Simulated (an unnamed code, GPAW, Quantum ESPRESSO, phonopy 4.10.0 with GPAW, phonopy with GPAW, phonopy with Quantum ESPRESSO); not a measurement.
# CaTi (Pm-3m): modes at Γ in several programs, part 2 of 2

Wanted: relaxed cell and Γ modes of CaTi (Pm-3m), from more than one program.

Quantum ESPRESSO 7.5; DFT LDA, plane waves, GBRV ultrasoft pseudopotentials (first level; the others are named where they enter).

So far, highest optical zone-centre mode (no LO-TO term) (cm⁻¹): step 5 (from forces to phonons, Quantum ESPRESSO LDA (own cell)) 211.

The structure was built from a prototype and need not be the compound's stable phase.

**8. From forces to phonons, GPAW LDA (own cell)**

Level of this step: DFT LDA, scalar-relativistic, plane waves, GPAW PAW setups (phonopy 4.10.0 with GPAW).

The input, phonons.py:

```python
import numpy as np
import phonopy

ph = phonopy.load('phonopy_disp.yaml', produce_fc=False, is_nac=False)
f = np.load('forces.npy')
ph.forces = f - f.mean(axis=1, keepdims=True)
ph.produce_force_constants()
ph.symmetrize_force_constants()
ph.run_qpoints([[0, 0, 0]])
print('THz', np.round(ph.qpoints.frequencies[0], 3))
ph.set_irreps([0, 0, 0], degeneracy_tolerance=0.05)
ph.show_irreps()
```

Started as:

```console
python phonons.py
```

Output:

```text
THz [0.   0.   0.   6.35 6.35 6.35]

-------------------------------
  Irreducible representations
-------------------------------
q-point: [0. 0. 0.]
Point group: m-3m
Point group at q-point: m-3m

Original rotation matrices:

     1         2         3         4         5         6
 --------  --------  --------  --------  --------  --------
  1  0  0  -1  0  0   0 -1  0   0  1  0  -1  0  0   1  0  0
  0  1  0   0 -1  0   1  0  0  -1  0  0   0 -1  0   0  1  0
  0  0  1   0  0 -1   0  0  1   0  0 -1   0  0  1   0  0 -1

     7         8         9        10        11        12
 --------  --------  --------  --------  --------  --------
  0  1  0   0 -1  0   1  0  0  -1  0  0   0 -1  0   0  1  0
 -1  0  0   1  0  0   0 -1  0   0  1  0  -1  0  0   1  0  0
  0  0  1   0  0 -1   0  0 -1   0  0  1   0  0 -1   0  0  1

    13        14        15        16        17        18
 --------  --------  --------  --------  --------  --------
 -1  0  0   1  0  0   0  1  0   0 -1  0   0  0  1   0  0 -1
  0  1  0   0 -1  0   1  0  0  -1  0  0   1  0  0  -1  0  0
  0  0 -1   0  0  1   0  0 -1   0  0  1   0  1  0   0 -1  0

    19        20        21        22        23        24
 --------  --------  --------  --------  --------  --------
  0  0  1   0  0 -1   0  0  1   0  0 -1   0  0  1   0  0 -1
  0 -1  0   0  1  0  -1  0  0   1  0  0   0  1  0   0 -1  0
  1  0  0  -1  0  0   0 -1  0   0  1  0  -1  0  0   1  0  0

    25        26        27        28        29        30
 --------  --------  --------  --------  --------  --------
  0  0 -1   0  0  1   0  0 -1   0  0  1   0  0 -1   0  0  1
  1  0  0  -1  0  0   0 -1  0   0  1  0  -1  0  0   1  0  0
  0 -1  0   0  1  0  -1  0  0   1  0  0   0  1  0   0 -1  0

    31        32        33        34        35        36
 --------  --------  --------  --------  --------  --------
  0  0 -1   0  0  1   0  1  0   0 -1  0   1  0  0  -1  0  0
[...]
37        38        39        40        41        42
 --------  --------  --------  --------  --------  --------
[...]
43        44        45        46        47        48
 --------  --------  --------  --------  --------  --------
[...]
Transformation matrix:

 1.000  0.000  0.000
 0.000  1.000  0.000
 0.000  0.000  1.000

Rotation matrices after transformation matrix:

     E         i        C4        S4       C4^2       sgh
 --------  --------  --------  --------  --------  --------
[...]
C4        S4       C4^2       sgh       C2        sgd
 --------  --------  --------  --------  --------  --------
[...]
C4^2       sgh       C2        sgd       C3        S6
 --------  --------  --------  --------  --------  --------
[...]
C2        sgd       C3        S6        C4        S4
 --------  --------  --------  --------  --------  --------
[...]
C3        S6        C2        sgd       C3        S6
 --------  --------  --------  --------  --------  --------
[...]
C4        S4        C3        S6        C4        S4
 --------  --------  --------  --------  --------  --------
[...]
0  1  0   0 -1  0   0  0  1   0  0 -1   0  0  1   0  0 -1
  1  0  0  -1  0  0   1  0  0  -1  0  0   0 -1  0   0  1  0

    C3        S6        C2        sgd       C3        S6
 --------  --------  --------  --------  --------  --------
  0 -1  0   0  1  0  -1  0  0   1  0  0   0 -1  0   0  1  0
  0  0  1   0  0 -1   0  0  1   0  0 -1   0  0 -1   0  0  1
 -1  0  0   1  0  0   0  1  0   0 -1  0   1  0  0  -1  0  0

    C2        sgd       C3        S6        C4        S4
 --------  --------  --------  --------  --------  --------
 -1  0  0   1  0  0   0  1  0   0 -1  0   1  0  0  -1  0  0
  0  0 -1   0  0  1   0  0 -1   0  0  1   0  0 -1   0  0  1
  0 -1  0   0  1  0  -1  0  0   1  0  0   0  1  0   0 -1  0

Character table:

  1 (   0.000): T1u
    ( 3,   0.0) ( 3, 180.0) ( 1,   0.0) ( 1, 180.0) ( 1, 180.0) ( 1,   0.0)
    ( 1,   0.0) ( 1, 180.0) ( 1, 180.0) ( 1,   0.0) ( 1, 180.0) ( 1,   0.0)
    ( 1, 180.0) ( 1,   0.0) ( 1, 180.0) ( 1,   0.0) ( 0,   0.0) ( 0,   0.0)
    ( 1, 180.0) ( 1,   0.0) ( 0,   0.0) ( 0,   0.0) ( 1,   0.0) ( 1, 180.0)
    ( 0,   0.0) ( 0,   0.0) ( 1, 180.0) ( 1,   0.0) ( 0,   0.0) ( 0,   0.0)
    ( 1,   0.0) ( 1, 180.0) ( 0,   0.0) ( 0,   0.0) ( 1,   0.0) ( 1, 180.0)
    ( 0,   0.0) ( 0,   0.0) ( 1, 180.0) ( 1,   0.0) ( 0,   0.0) ( 0,   0.0)
    ( 1, 180.0) ( 1,   0.0) ( 0,   0.0) ( 0,   0.0) ( 1,   0.0) ( 1, 180.0)

  4 (   6.350): T1u
    ( 3,   0.0) ( 3, 180.0) ( 1,   0.0) ( 1, 180.0) ( 1, 180.0) ( 1,   0.0)
    ( 1,   0.0) ( 1, 180.0) ( 1, 180.0) ( 1,   0.0) ( 1, 180.0) ( 1,   0.0)
    ( 1, 180.0) ( 1,   0.0) ( 1, 180.0) ( 1,   0.0) ( 0,   0.0) ( 0,   0.0)
    ( 1, 180.0) ( 1,   0.0) ( 0,   0.0) ( 0,   0.0) ( 1,   0.0) ( 1, 180.0)
    ( 0,   0.0) ( 0,   0.0) ( 1, 180.0) ( 1,   0.0) ( 0,   0.0) ( 0,   0.0)
    ( 1,   0.0) ( 1, 180.0) ( 0,   0.0) ( 0,   0.0) ( 1,   0.0) ( 1, 180.0)
    ( 0,   0.0) ( 0,   0.0) ( 1, 180.0) ( 1,   0.0) ( 0,   0.0) ( 0,   0.0)
    ( 1, 180.0) ( 1,   0.0) ( 0,   0.0) ( 0,   0.0) ( 1,   0.0) ( 1, 180.0)
```

Worked out from the results:

| Item | Value |
| --- | --- |
| highest optical zone-centre mode (no LO-TO term) | 211.8 cm⁻¹ |
| lowest optical zone-centre mode | 211.8 cm⁻¹ |

No LO-TO term; unit eigenvectors of the mass-weighted matrix. Modes at Γ, with each element's share of the kinetic energy:

```tsv
mode	frequency (cm⁻¹)	symmetry	Ca %	Ti %
1	0.0	T1u	46	54
2	0.0	T1u	46	54
3	0.0	T1u	46	54
4	211.8	T1u	54	46
5	211.8	T1u	54	46
6	211.8	T1u	54	46
```

The highest optical mode goes from 210.7 cm⁻¹ in the first level to 211.8 cm⁻¹, in a cell 0.1 % larger.

**9. Side by side: Quantum ESPRESSO LDA GBRV ultrasoft 40 (own cell) and GPAW LDA 500 (own cell)**

Modes are matched by rank at each shared wavevector, so modes of unlike symmetry can be paired where their order differs.

Worked out from the results:

```yaml
root_mean_square_difference: 1.12 cm⁻¹
largest_difference: 1.12 cm⁻¹
```

Mode numbers are those of the first run; the acoustic modes at Γ are left out. Frequencies side by side, by row:

```tsv
q (reciprocal lattice)	mode	Quantum ESPRESSO LDA GBRV ultrasoft 40 (own cell) (cm⁻¹)	GPAW LDA 500 (own cell) (cm⁻¹)
0 0 0	4	210.7	211.8
0 0 0	5	210.7	211.8
0 0 0	6	210.7	211.8
```

The largest difference on the solved modes is 1.12 cm⁻¹, 0.53 % of the first level's highest frequency.

**10. Forces on displaced atoms, GPAW LDA szp(dzp)**

Atomic orbitals (szp(dzp)) on a grid make a smaller and less complete basis than plane waves.

This step: DFT LDA, scalar-relativistic, numerical atomic orbitals (szp(dzp)), GPAW PAW setups (GPAW 26.7.0).

The input, forces.py:

```python
import os
import numpy as np
from ase.io import read, write
from gpaw import GPAW, FermiDirac
from glob import glob
from ase.parallel import parprint, world

def calculator(label):
    return GPAW(mode='lcao', basis='szp(dzp)', h=0.14, xc='LDA', kpts={'size': (12, 12, 12), 'gamma': True},
                occupations=FermiDirac(0.1), convergence={'density': 1e-7}, maxiter=200, txt=label + '.txt')

forces = []
for name in sorted(glob('POSCAR-*')):
    atoms = read(name, format='vasp')
    atoms.calc = calculator(name.replace('POSCAR', 'disp'))
    forces.append(atoms.get_forces())
    parprint(name, 'energy', round(atoms.get_potential_energy(), 6), 'eV  largest force', round(float(abs(forces[-1]).max()), 5), 'eV/A', flush=True)
if world.rank == 0:
    np.save('forces.npy', np.array(forces))
```

The input, POSCAR:

```
Ca Ti
 1.0000000000000000
     3.6258280000000007    0.0000000000000000    0.0000000000000000
     0.0000000000000000    3.6258280000000007    0.0000000000000000
     0.0000000000000000    0.0000000000000000    3.6258280000000007
 Ca  Ti 
   1   1
Direct
  0.0000000000000000  0.0000000000000000  0.0000000000000000
  0.4999999999999999  0.4999999999999999  0.4999999999999999
```

The input, displace.py:

```python
import phonopy
from phonopy.interface.calculator import read_crystal_structure, write_supercells_with_displacements

cell, info = read_crystal_structure('POSCAR', interface_mode='vasp')
ph = phonopy.Phonopy(cell, supercell_matrix=[1, 1, 1], primitive_matrix='P')
ph.generate_displacements(distance=0.02)
write_supercells_with_displacements('vasp', ph.supercell, ph.supercells_with_displacements)
ph.save('phonopy_disp.yaml')
print(len(ph.supercells_with_displacements), 'displaced supercells of', len(ph.supercell), 'atoms')
```

Started as:

```console
python displace.py
mpirun -n 4 gpaw python forces.py
```

Output:

```text
POSCAR-001 energy -7.649399 eV  largest force 0.07261 eV/A
POSCAR-002 energy -7.649299 eV  largest force 0.08026 eV/A
```

Numbers from this step:

- net force left over, by displaced cell: 0.00365, 0.01129 eV/Å

The largest force components lie between 0.073 and 0.080 eV/Å. The forces don't sum to zero: up to 0.011 eV/Å is left over, a ripple of the grid that the frequencies inherit.

**11. From forces to phonons, GPAW LDA szp(dzp)**

phonons.py is that of step 8.

Started as:

```console
python phonons.py
```

Output:

```text
THz [0.    0.    0.    6.382 6.382 6.382]

-------------------------------
  Irreducible representations
-------------------------------
q-point: [0. 0. 0.]
Point group: m-3m
Point group at q-point: m-3m

Original rotation matrices:

     1         2         3         4         5         6
 --------  --------  --------  --------  --------  --------
  1  0  0  -1  0  0   0 -1  0   0  1  0  -1  0  0   1  0  0
  0  1  0   0 -1  0   1  0  0  -1  0  0   0 -1  0   0  1  0
  0  0  1   0  0 -1   0  0  1   0  0 -1   0  0  1   0  0 -1

     7         8         9        10        11        12
 --------  --------  --------  --------  --------  --------
[...]
13        14        15        16        17        18
 --------  --------  --------  --------  --------  --------
[...]
37        38        39        40        41        42
[...]
43        44        45        46        47        48
[...]
Transformation matrix:

 1.000  0.000  0.000
 0.000  1.000  0.000
 0.000  0.000  1.000

Rotation matrices after transformation matrix:

[...]
C4        S4       C4^2       sgh       C2        sgd
[...]
C4^2       sgh       C2        sgd       C3        S6
[...]
C2        sgd       C3        S6        C4        S4
[...]
C3        S6        C2        sgd       C3        S6
[...]
C4        S4        C3        S6        C4        S4
[...]
C3        S6        C2        sgd       C3        S6
 --------  --------  --------  --------  --------  --------
[...]
C2        sgd       C3        S6        C4        S4
 --------  --------  --------  --------  --------  --------
[...]
0  0 -1   0  0  1   0  0 -1   0  0  1   0  0 -1   0  0  1
  0 -1  0   0  1  0  -1  0  0   1  0  0   0  1  0   0 -1  0

Character table:

  1 (  -0.000): T1u
    ( 3,   0.0) ( 3, 180.0) ( 1,   0.0) ( 1, 180.0) ( 1, 180.0) ( 1,   0.0)
    ( 1,   0.0) ( 1, 180.0) ( 1, 180.0) ( 1,   0.0) ( 1, 180.0) ( 1,   0.0)
    ( 1, 180.0) ( 1,   0.0) ( 1, 180.0) ( 1,   0.0) ( 0,   0.0) ( 0,   0.0)
[...]
4 (   6.382): T1u
[...]
( 0,   0.0) ( 0,   0.0) ( 1, 180.0) ( 1,   0.0) ( 0,   0.0) ( 0,   0.0)
    ( 1, 180.0) ( 1,   0.0) ( 0,   0.0) ( 0,   0.0) ( 1,   0.0) ( 1, 180.0)
```

Worked out from the results:

```
highest optical zone-centre mode (no LO-TO term) : 212.9 cm⁻¹
lowest optical zone-centre mode                  : 212.9 cm⁻¹
```

No LO-TO term; unit eigenvectors of the mass-weighted matrix. Modes at Γ, with each element's share of the kinetic energy:

```tsv
mode	frequency (cm⁻¹)	symmetry	Ca %	Ti %
1	0.0	T1u	46	54
2	0.0	T1u	46	54
3	0.0	T1u	46	54
4	212.9	T1u	54	46
5	212.9	T1u	54	46
6	212.9	T1u	54	46
```

The highest optical mode goes from 210.7 cm⁻¹ in the first level to 212.9 cm⁻¹ in the same cell.

**12. The two compared: Quantum ESPRESSO LDA GBRV ultrasoft 40 (own cell) and GPAW LDA szp(dzp)**

Modes are paired by rank here, not by symmetry.

Worked out from the results:

```
root-mean-square difference : 2.19 cm⁻¹
largest difference          : 2.19 cm⁻¹
```

Mode numbers are those of the first run; the acoustic modes at Γ are left out. Frequencies side by side, by row:

```tsv
q (reciprocal lattice)	mode	Quantum ESPRESSO LDA GBRV ultrasoft 40 (own cell) (cm⁻¹)	GPAW LDA szp(dzp) (cm⁻¹)
0 0 0	4	210.7	212.9
0 0 0	5	210.7	212.9
0 0 0	6	210.7	212.9
```

The largest difference on the solved modes is 2.2 cm⁻¹, 1.0 % of the first level's highest frequency.

**13. All levels side by side**

Results are set side by side.

Optical modes at the zone centre, no LO-TO term. Levels:

```tsv
level	volume (Å³/atom)	highest (cm⁻¹)	median (cm⁻¹)	lowest optical (cm⁻¹)	imaginary modes
Quantum ESPRESSO LDA GBRV ultrasoft 40 (own cell)	23.83	210.7	210.7	210.7	0
GPAW LDA 500 (own cell)	23.87	211.8	211.8	211.8	0
GPAW LDA szp(dzp)	23.83	212.9	212.9	212.9	0
```

The highest mode spans 210.7 to 212.9 cm⁻¹ over the rows.

**14. Outcome**

* space group after relaxation: Pm-3m
* highest and lowest optical mode, Quantum ESPRESSO LDA GBRV ultrasoft 40 (own cell): 211 and 211 cm⁻¹
* highest and lowest optical mode, GPAW LDA 500 (own cell): 212 and 212 cm⁻¹
* highest and lowest optical mode, GPAW LDA szp(dzp): 213 and 213 cm⁻¹
* highest optical zone-centre mode (no LO-TO term) (first level): 210.7 cm⁻¹

**Reading.** With Quantum ESPRESSO LDA the optical modes of CaTi at the zone centre lie at 211 cm⁻¹, so it is stable at Γ. In the first level's cell, GPAW LDA szp(dzp) misses Quantum ESPRESSO LDA GBRV ultrasoft 40 by 1.0 % of its highest frequency (root mean square). Each in its own relaxed cell, GPAW LDA 500 misses Quantum ESPRESSO LDA GBRV ultrasoft 40 by 0.53 % of its highest frequency (root mean square). GPAW LDA 500 (own cell) and GPAW LDA szp(dzp) stand 0.51 % apart by the same measure. The forces of GPAW LDA szp(dzp) don't sum to zero, a ripple of the grid, which takes part in the differences above. Where modes are paired by rank, a crossing of modes can hide larger changes than these shares show. No row of the table has an imaginary mode at the zone centre; other wavevectors were not solved. These are harmonic frequencies at zero temperature: anharmonic shifts and linewidths and thermal expansion are left out. In a metal the frequencies hang on the k mesh and the smearing, most of all near Kohn anomalies. The unnamed code's run uses PAW files made for PBE under another functional. The structure is a hypothetical one, built on a prototype. The electrons are smeared by 0.1 eV in the forces, which acts like an electron temperature; in a metal or semimetal, modes can move by several per cent with it and with the k mesh.

[Host names and launcher messages were left out of these logs when they were recorded.]

[Logs are printed without paths, hosts, clocks, repeated set-up lines and the standing remarks that a program may print on its own settings, such as how far it seeks lower states.]

[Hosts, paths, dates, database ids (printed as entryN), source tags and the programs' standing remarks are cut or masked in the printed files.]
